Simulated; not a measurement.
## 1 ML Cr on Ir(001), 1 substrate layers: which magnetic order is lowest

A self-consistent run ends on one state, which hangs on the start. Several orders of 1 ML Cr on Ir(001), 1 substrate layers are therefore started and their energies compared.

Method: PBE; plane-wave spin-polarised DFT, collinear, PAW, self-consistent single point; PAW set soft_1.

### Step 1. Set-up

The cell holds 2 atoms: 1 Ir and 1 Cr. Cell: a = 2.709 Å, b = 2.709 Å, c = 15.809 Å, α = 90.0°, β = 90.0°, γ = 90.0°. pseudomorphic film on a typed substrate lattice, hard-sphere layer spacings, unrelaxed, 14 A of vacuum. Vacuum lies along c.

### Step 2. Start 1: ferro +

The first start has every moment pointing the same way.

The input, input.yaml:

```yaml
crystal:
  lattice:
    - [2.709068, 0.0, 0.0]
    - [0.0, 2.709068, 0.0]
    - [0.0, 0.0, 15.808658]
  atoms:
    - { symbol: Ir, position: [0.0, 0.0, 0.442795] }
    - { symbol: Cr, position: [0.5, 0.5, 0.557205], spin: 2.5 }
magnetization:
  spin_polarized: true
kpoints:
  mp_grid: { grid: [12, 12, 1] }
hamiltonian:
  xc: pbe
  pseudopotentials: { kind: paw, paw: { folder: soft_1 } }
scf:
  occupations: { method: fermi_dirac, width: 0.1 }
  lower_state_search: "off"
checkpoint:
  write: ground.run
  compress: false
  write_wavefunctions: false
  write_every: 100000
```

Started as:

```console
> dft run input.yaml --threads 4 --pin off --max-ram 8192MiB --backend cpu --events-out ev --progress --plain --runs-dir out
```

Numbers of over 12 decimals in the logs are rounded to 6 here.

Output:

```text
Engine: dft, aarch64-unknown-linux-gnu
Pseudopotentials: kind: paw
Pseudopotential: Ir, paw, valence charge 17, recommended cutoff 420 eV (normal), soft_1/Ir.paw
Pseudopotential: Cr, paw, valence charge 14, recommended cutoff 420 eV (normal), soft_1/Cr.paw
Functional definition: PBE
  parameter kappa = 0.804
  parameter beta = 0.066725
  exchange = pbe_x(kappa = kappa, mu = beta*pi^2/3)
  correlation = pbe_c(beta = beta)
Crystal: 2 atoms, lattice volume = 116.021 Å³
Basis set: ecut = 420 eV, 2289 PW (Γ)
Bands: 21, of which v1, the nominal top of the filled ones, is band 16 counted from 1 (15 counted from 0)
Symmetry: 8 space group operations
Space group: P4mm (ITA 99), of the structure as read, at distance tolerance 4.9e-5 Å
Magnetic group: BNS 99.163 (UNI 823), of the structure as read, at distance tolerance 4.9e-5 Å
k-points: 28 of 144
Non-local potential: Ir, projectors of the file, l = 0: 3, l = 1: 2, l = 2: 2, l = 3: 1
Non-local potential: Cr, projectors of the file, l = 0: 3, l = 1: 2, l = 2: 3, l = 3: 1
PAW form: soft (Blöchl's): semilocal exchange-correlation on the pseudo side does not see the compensation charge
PAW one-centre angular grid: Ir, 590 points (default); XC on 64 Gauss nodes
PAW one-centre angular grid: Cr, 590 points (default); XC on 64 Gauss nodes
Initial density: superposition of atomic densities (neutral atoms: chi_scale 0, normalization atom)
Starting moments: Σ|m| = 2.5 μB on 1 of 2 sites
Initial wavefunctions: pseudopotential atomic-orbital guess
Functional: x = pbe(κ = 0.804, μ = 0.219515), c = pbe(β = 0.066725)
SCF iter   1: F=—  HF=-15315.802480 eV  |F-HF|=—  |Δ(HF+E_count)|=         —  Δρ=1.03e-1 (↑1.03e-1 ↓3.92e-2)  dr2=5.27e1  dr2_m=1.47e0  M=1.901 μB ∫|m|=1.931 μB  β_m=0.30  ethr=3.10e-3  ⟨swp⟩=7.3  Hψ=6250  notcnv=0
preconditioner: auto → LDOS  [metal: Δε(μ)=0.057 eV  Ē_g=6.256 eV  σ=0.100 eV  W_gap=0.14  n_scr=10 (ndim 8)  ℏωp=13.4 eV  f_vac=0.629  D(μ)=2.92/eV (n_scr^D=10)]
spin=Collinear: LDOS preconditioning applied to the charge; magnetization (m = ρ↑ − ρ↓) channel mixes plain (no charge-response kernel on spin).
SCF iter   2: F=—  HF=-15312.993527 eV  |F-HF|=—  |Δ(HF+E_count)|=    2.81e0  Δρ=5.78e-2 (↑5.78e-2 ↓3.19e-2)  dr2=2.66e1  dr2_m=3.01e-1  M=2.142 μB ∫|m|=2.228 μB  β_m=0.30  ethr=3.10e-3  ⟨swp⟩=3.2  Hψ=2956  notcnv=0  defer=2
SCF iter   3: F=—  HF=-15311.897768 eV  |F-HF|=—  |Δ(HF+E_count)|=    1.10e0  Δρ=3.04e-2 (↑3.04e-2 ↓1.56e-2)  dr2=2.86e0  dr2_m=1.22e-1  M=2.541 μB ∫|m|=2.780 μB  β_m=1.00  ethr=3.10e-3  ⟨swp⟩=3.2  Hψ=2810  notcnv=0  defer=2
SCF iter   4: F=—  HF=-15312.026147 eV  |F-HF|=—  |Δ(HF+E_count)|=   1.28e-1  Δρ=1.74e-2 (↑1.74e-2 ↓1.38e-2)  dr2=3.13e0  dr2_m=8.76e-3  M=2.620 μB ∫|m|=2.833 μB  β_m=1.00  ethr=3.10e-3  ⟨swp⟩=2.1  Hψ=2329  notcnv=0  defer=1
SCF iter   5: F=—  HF=-15312.013367 eV  |F-HF|=—  |Δ(HF+E_count)|=   1.28e-2  Δρ=1.32e-2 (↑1.32e-2 ↓4.91e-3)  dr2=4.89e-1  dr2_m=6.66e-2  M=2.813 μB ∫|m|=3.111 μB  β_m=1.00  ethr=3.10e-3  ⟨swp⟩=2.0  Hψ=1465  notcnv=0  defer=1
SCF iter   6: F=—  HF=-15312.013636 eV  |F-HF|=—  |Δ(HF+E_count)|=   2.69e-4  Δρ=6.21e-3 (↑6.21e-3 ↓3.44e-3)  dr2=2.07e-2  dr2_m=2.10e-2  M=2.978 μB ∫|m|=3.283 μB  β_m=1.00  ethr=1.58e-3  ⟨swp⟩=1.8  Hψ=1647  notcnv=0
SCF iter   7: F=—  HF=-15312.039097 eV  |F-HF|=—  |Δ(HF+E_count)|=   2.55e-2  Δρ=4.20e-3 (↑2.61e-3 ↓4.20e-3)  dr2=6.07e-2  dr2_m=9.93e-3  M=3.136 μB ∫|m|=3.429 μB  β_m=0.30  ethr=6.67e-5  ⟨swp⟩=2.2  Hψ=1980  notcnv=0
Mixer restart at iter 7: flushing history
spin-set hold released at iteration 7 (site moments contracting): the magnetisation degrees of freedom join the quasi-Newton model from the next iteration; the mixer history was flushed
SCF iter   8: F=—  HF=-15312.061778 eV  |F-HF|=—  |Δ(HF+E_count)|=   2.27e-2  Δρ=4.39e-3 (↑3.74e-3 ↓4.39e-3)  dr2=3.26e-2  dr2_m=1.61e-2  M=3.204 μB ∫|m|=3.501 μB  β_m=0.42  ethr=6.67e-5  ⟨swp⟩=1.2  Hψ=1206  notcnv=0
SCF iter   9: F=—  HF=-15312.097539 eV  |F-HF|=—  |Δ(HF+E_count)|=   3.58e-2  Δρ=3.74e-3 (↑3.63e-3 ↓3.74e-3)  dr2=9.94e-3  dr2_m=1.38e-2  M=3.392 μB ∫|m|=3.710 μB  β_m=0.81  ethr=6.67e-5  ⟨swp⟩=2.0  Hψ=1839  notcnv=0
SCF iter  10: F=—  HF=-15312.114133 eV  |F-HF|=—  |Δ(HF+E_count)|=   1.66e-2  Δρ=1.53e-3 (↑1.53e-3 ↓7.88e-4)  dr2=5.87e-3  dr2_m=4.08e-4  M=3.623 μB ∫|m|=3.986 μB  β_m=0.77  ethr=3.21e-5  ⟨swp⟩=2.1  Hψ=1999  notcnv=0
SCF iter  11: F=—  HF=-15312.114001 eV  |F-HF|=—  |Δ(HF+E_count)|=   1.32e-4  Δρ=5.10e-4 (↑5.10e-4 ↓3.70e-4)  dr2=6.03e-4  dr2_m=1.26e-4  M=3.615 μB ∫|m|=3.981 μB  β_m=0.78  ethr=1.89e-5  ⟨swp⟩=2.2  Hψ=2060  notcnv=0
SCF iter  12: F=—  HF=-15312.114265 eV  |F-HF|=—  |Δ(HF+E_count)|=   2.64e-4  Δρ=2.46e-4 (↑2.13e-4 ↓2.46e-4)  dr2=2.28e-4  dr2_m=4.09e-5  M=3.616 μB ∫|m|=3.983 μB  β_m=0.78  ethr=1.94e-6  ⟨swp⟩=3.3  Hψ=2347  notcnv=0
SCF iter  13: F=—  HF=-15312.114397 eV  |F-HF|=—  |Δ(HF+E_count)|=   1.33e-4  Δρ=6.26e-5 (↑5.13e-5 ↓6.26e-5)  dr2=3.26e-5  dr2_m=2.10e-6  M=3.626 μB ∫|m|=3.996 μB  β_m=0.85  ethr=7.35e-7  ⟨swp⟩=2.0  Hψ=1579  notcnv=0
SCF iter  14: F=—  HF=-15312.114404 eV  |F-HF|=—  |Δ(HF+E_count)|=   6.94e-6  Δρ=3.87e-5 (↑3.87e-5 ↓2.26e-5)  dr2=6.57e-6  dr2_m=3.93e-7  M=3.630 μB ∫|m|=4.001 μB  β_m=0.77  ethr=1.05e-7  ⟨swp⟩=2.1  Hψ=1651  notcnv=0
SCF iter  15: F=-15312.114404 eV  HF=-15312.114404 eV  |F-HF|=5.82e-8  |Δ(HF+E_count)|=   9.03e-8  Δρ=5.55e-6 (↑4.93e-6 ↓5.55e-6)  dr2=7.85e-8  dr2_m=1.17e-8  M=3.630 μB ∫|m|=4.001 μB  ethr=3.23e-10  ⟨swp⟩=2.5  Hψ=3752  notcnv=0
SCF 1 converged in 15 iterations: F = -15312.114404 eV  dr2 = 7.85e-8
  greatest PAW one-centre occupation: 1.000 electrons in one spin orbital (limit 2), on the Cr atom at site 1 (counted from 0), in its partial waves of l = 0
SCF converged after 15 iterations
Magnetization: 3.6302 μB (17.3151 up, 13.6849 down)
Absolute magnetization: 4.0091 μB (∫|ρ↑−ρ↓|, with the PAW one-centre terms)
Spin contamination: 0.2486 ħ² per cell (⟨S²⟩ above its minimum at these occupations)
Per-site moments (μB) at R_I (Å): [(-0.107570, 1.086748), (3.105227, 1.086748)]
Free energy (F): -15312.114404 eV
Harris-Foulkes:  -15312.114404 eV  (|F-HF|=5.82e-8)
Internal energy: -15312.029466 eV  (E = F + TS)
E sigma→0 (E₀):  -15312.071935 eV
Entropy (-TS):   -0.084938 eV (-42.469 meV/atom)
Fermi energy:    1.584016 eV
--- Per-component energies (eV) ---
  E_band       = -864.031025
  E_kinetic    = 837.709922
  E_local      = -21759.760033  (includes V_loc(G=0)·N_el)
  E_nonlocal   = 239.301807
  E_hartree    = 10387.503519
  E_xc         = -341.785790
  E_vxc        = -398.177821  (∫ρ·V_xc dr)
  E_paw        = -10488.836997  (= ΣΔE_a)
  E_vpaw       = -558.108559  (= ΣTr[D̂ρ^β])
  E_aug_tail   = 0.001209  (compensation charges beyond the density's cutoff)
  E_ewald      = 5813.836896
  E_smearing   = -0.084938  (= −TS)
  E_closure    = -0.000000  (closes the sum)
  Σ components = -15312.114404   (vs F -15312.114404, Δ=0.00e0)
```

Elapsed: 8.6 s, on 4 threads of Arm Neoverse N1, shared host; peak memory 0.46 GiB.

Site moment by atom:

| atom | site moment (μB) |
| --- | --- |
| Ir1 | -0.11 |
| Cr2 | 3.11 |

The run ends ferromagnetic, with moments up to 3.11 μB.

### Step 3. Order 2, typed as antiferro q=(1/2,1/2,0) +−

Wavevectors q are in fractions of the reciprocal vectors of the first cell as typed.

Opposed moments come next; the k mesh has the same density, so that energies compare.

The cell is doubled to 4 atoms to hold this order.

input.yaml, the sections that differ from step 2:

```yaml
crystal:
  lattice:
    - [5.418136, 0.0, 0.0]
    - [2.709068, 2.709068, 0.0]
    - [0.0, 0.0, 15.808658]
  atoms:
    - { symbol: Ir, position: [0.0, 0.0, 0.442795] }
    - { symbol: Ir, position: [0.5, 0.0, 0.442795] }
    - { symbol: Cr, position: [0.0, 0.5, 0.557205], spin: 2.5 }
    - { symbol: Cr, position: [0.5, 0.5, 0.557205], spin: -2.5 }
kpoints:
  mp_grid: { grid: [6, 12, 1] }
# magnetization, hamiltonian, scf, checkpoint: as in step 2
```

Output:

```text
[...]
Crystal: 4 atoms, lattice volume = 232.041 Å³
Basis set: ecut = 420 eV, 4517 PW (Γ)
Bands: 41, of which v1, the nominal top of the filled ones, is band 31 counted from 1 (30 counted from 0)
[... 1 set-up line left out ...]
[...]
k-points: 16 of 72
[...]
Starting moments: Σ|m| = 5 μB on 2 of 4 sites
Starting magnetic order: antiferromagnet; a translation exchanges its spin sublattices: spin-degenerate at every k-point
[...]
SCF iter   1: F=—  HF=-30631.620633 eV  |F-HF|=—  |Δ(HF+E_count)|=         —  Δρ=7.69e-2 (↑7.69e-2 ↓7.69e-2)  dr2=9.79e1  dr2_m=3.27e0  M=0.000 μB ∫|m|=3.025 μB  β_m=0.30  ethr=3.10e-3  ⟨swp⟩=8.0  Hψ=3117  notcnv=0
[...]
SCF iter  15: F=-30624.538895 eV  HF=-30624.538895 eV  |F-HF|=1.23e-8  |Δ(HF+E_count)|=   1.35e-7  Δρ=1.92e-6 (↑1.92e-6 ↓1.92e-6)  dr2=2.56e-8  dr2_m=5.29e-9  M=0.000 μB ∫|m|=6.304 μB  ethr=1.50e-10  ⟨swp⟩=1.0  Hψ=1769  notcnv=0
SCF 1 converged in 15 iterations: F = -30624.538895 eV  dr2 = 2.56e-8
[...]
SCF converged after 15 iterations
Magnetization: 0.0000 μB (31.0000 up, 31.0000 down)
Absolute magnetization: 6.3341 μB (∫|ρ↑−ρ↓|, with the PAW one-centre terms)
[...]
Per-site moments (μB) at R_I (Å): [(1.6774206383038696e-16, 1.086748), (-1.536770817412293e-16, 1.086748), (2.726043, 1.086748), (-2.726043, 1.086748)]
Free energy (F): -30624.538895 eV
[...]
Internal energy: -30624.314552 eV  (E = F + TS)
E sigma→0 (E₀):  -30624.426724 eV
Entropy (-TS):   -0.224342 eV (-56.086 meV/atom)
Fermi energy:    1.380994 eV
[...]
```

It took 10 s on 4 threads; peak memory 0.61 GiB.

Site moment by atom:

| atom | site moment (μB) |
| --- | --- |
| Ir1 | 0.00 |
| Ir2 | 0.00 |
| Cr3 | 2.73 |
| Cr4 | -2.73 |

The run ends antiferromagnetic, with moments up to 2.73 μB, 77.5 meV an atom below the first run in free energy.

### Step 4. Run 3 (antiferro q=(0,1/2,0) +−)

The density is converged from the given moments; the state reached depends on that start.

The cell is doubled to 4 atoms to hold this order.

This run holds the same structure in another cell (a 5.418 → 2.709 Å, b 3.831 → 5.418 Å, γ 45.0 → 90.0°).

input.yaml, the sections that differ from step 3:

```yaml
crystal:
  lattice:
    - [2.709068, 0.0, 0.0]
    - [0.0, 5.418136, 0.0]
    - [0.0, 0.0, 15.808658]
  atoms:
    - { symbol: Ir, position: [0.0, 0.0, 0.442795] }
    - { symbol: Ir, position: [0.0, 0.5, 0.442795] }
    - { symbol: Cr, position: [0.5, 0.25, 0.557205], spin: 2.5 }
    - { symbol: Cr, position: [0.5, 0.75, 0.557205], spin: -2.5 }
kpoints:
  mp_grid: { grid: [12, 6, 1] }
# magnetization, hamiltonian, scf, checkpoint: as in step 3
```

Output:

```text
[...]
Crystal: 4 atoms, lattice volume = 232.041 Å³
Basis set: ecut = 420 eV, 4543 PW (Γ)
Bands: 41, of which v1, the nominal top of the filled ones, is band 31 counted from 1 (30 counted from 0)
Symmetry: 4 space group operations
[...]
k-points: 28 of 72
[...]
Starting moments: Σ|m| = 5 μB on 2 of 4 sites
[...]
Absolute magnetization: 7.0981 μB (∫|ρ↑−ρ↓|, with the PAW one-centre terms)
[...]
Per-site moments (μB) at R_I (Å): [(2.2643075250543796e-17, 1.086748), (2.0620376610110874e-17, 1.086748), (2.916360, 1.086748), (-2.916360, 1.086748)]
Free energy (F): -30624.557242 eV
[...]
Internal energy: -30624.355597 eV  (E = F + TS)
E sigma→0 (E₀):  -30624.456420 eV
Entropy (-TS):   -0.201645 eV (-50.411 meV/atom)
Fermi energy:    1.357488 eV
[...]
[key lines of the parts left out:]
SCF converged after 15 iterations
Magnetization: 0.0000 μB (31.0000 up, 31.0000 down)
```

Wall time 13 s (4 threads); peak memory 0.68 GiB.

Site moment by atom:

| atom | site moment (μB) |
| --- | --- |
| Ir1 | 0.00 |
| Ir2 | 0.00 |
| Cr3 | 2.92 |
| Cr4 | -2.92 |

The run ends antiferromagnetic, with moments up to 2.92 μB, 82.1 meV an atom below the first run in free energy.

### Step 5. Energies of the orders

Lowest of the starts tried; no proof of the ground state. Ranking, by row:

| typed order | final state | order kept | energy over the lowest (meV an atom) | energy (meV a magnetic atom) | largest moment (μB) | net moment (μB a cell) | atoms |
| --- | --- | --- | --- | --- | --- | --- | --- |
| antiferro q=(0,1/2,0) +- | antiferromagnetic | yes | 0 | 0 | 2.916 | 0 | 4 |
| antiferro q=(1/2,1/2,0) +- | antiferromagnetic | yes | 4.587 | 9.174 | 2.726 | 0 | 4 |
| ferro + | ferromagnetic | yes | 82.11 | 164.2 | 3.105 | 3.63 | 2 |

### Step 6. Do the couplings give these energies?

Couplings from a run on the lowest state (constrained moments), for some of the shells:

| pair | distance (Å) | mean J (meV) | range within the shell (meV) |
| --- | --- | --- | --- |
| Cr–Cr | 2.71 | -23.9 | 23 |
| Cr–Cr | 3.83 | -12.0 | 0 |
| Cr–Cr | 5.42 | 6.60 | 1.5 |

With E = −Σ J e·e over ordered pairs, summed pair by pair out to 6.06 Å, the orders cost (meV a magnetic atom):

| typed order | self-consistent | from the couplings |
| --- | --- | --- |
| antiferro q=(0,1/2,0) +- | 0.0 | 0.0 |
| antiferro q=(1/2,1/2,0) +- | 9.2 | -57.3 |
| ferro + | 164.2 | 156.6 |

### Step 7. Outcome

- lowest state found: antiferromagnetic (typed antiferro q=(0,1/2,0) +−)
- largest site moment in that state: 2.92 μB
- net moment a cell in that state: 0 μB
- next state: antiferromagnetic, 9.17 meV a magnetic atom higher

In words: Of the runs that finished, the antiferromagnetic state from the start «antiferro q=(0,1/2,0) +−» lies lowest, with moments up to 2.92 μB, 9.2 meV a magnetic atom below the next, another antiferromagnetic state. A coupling run on the lowest state with moments reads a negative rotation (-174 meV a cell at q = (-0.50, 0.00, 0.00) of its cell, a point of a coarse mesh), so another order, collinear or not, may lie lower; for orders in the ranking the self-consistent energies outweigh this reading. The couplings rank the orders otherwise than the self-consistent runs; why was not tested. These are free energies at a smearing of 0.1 eV.

**Limits.** Only free energies at a smearing of 0.1 eV are compared; with states at the Fermi level the differences shift at zero width. Only the starts of this study were tried; further patterns, canted and longer-period orders are not in the ranking. The program's own search for lower states was off in the run that this rests on.

[Logs and program files are shortened in this print: banners, set-up blocks, solver, clock and traceback lines can be left out without a mark of their own.]

[Logs are printed without paths, hosts, clocks, repeated set-up lines and the standing remarks that a program may print on its own settings, such as how far it seeks lower states.]

[Hosts, paths, dates, database ids (printed as entryN), source tags and the programs' standing remarks are cut or masked in the printed files.]

[Where a cell is said to come from a database of computed structures, the database is the Materials Project.]
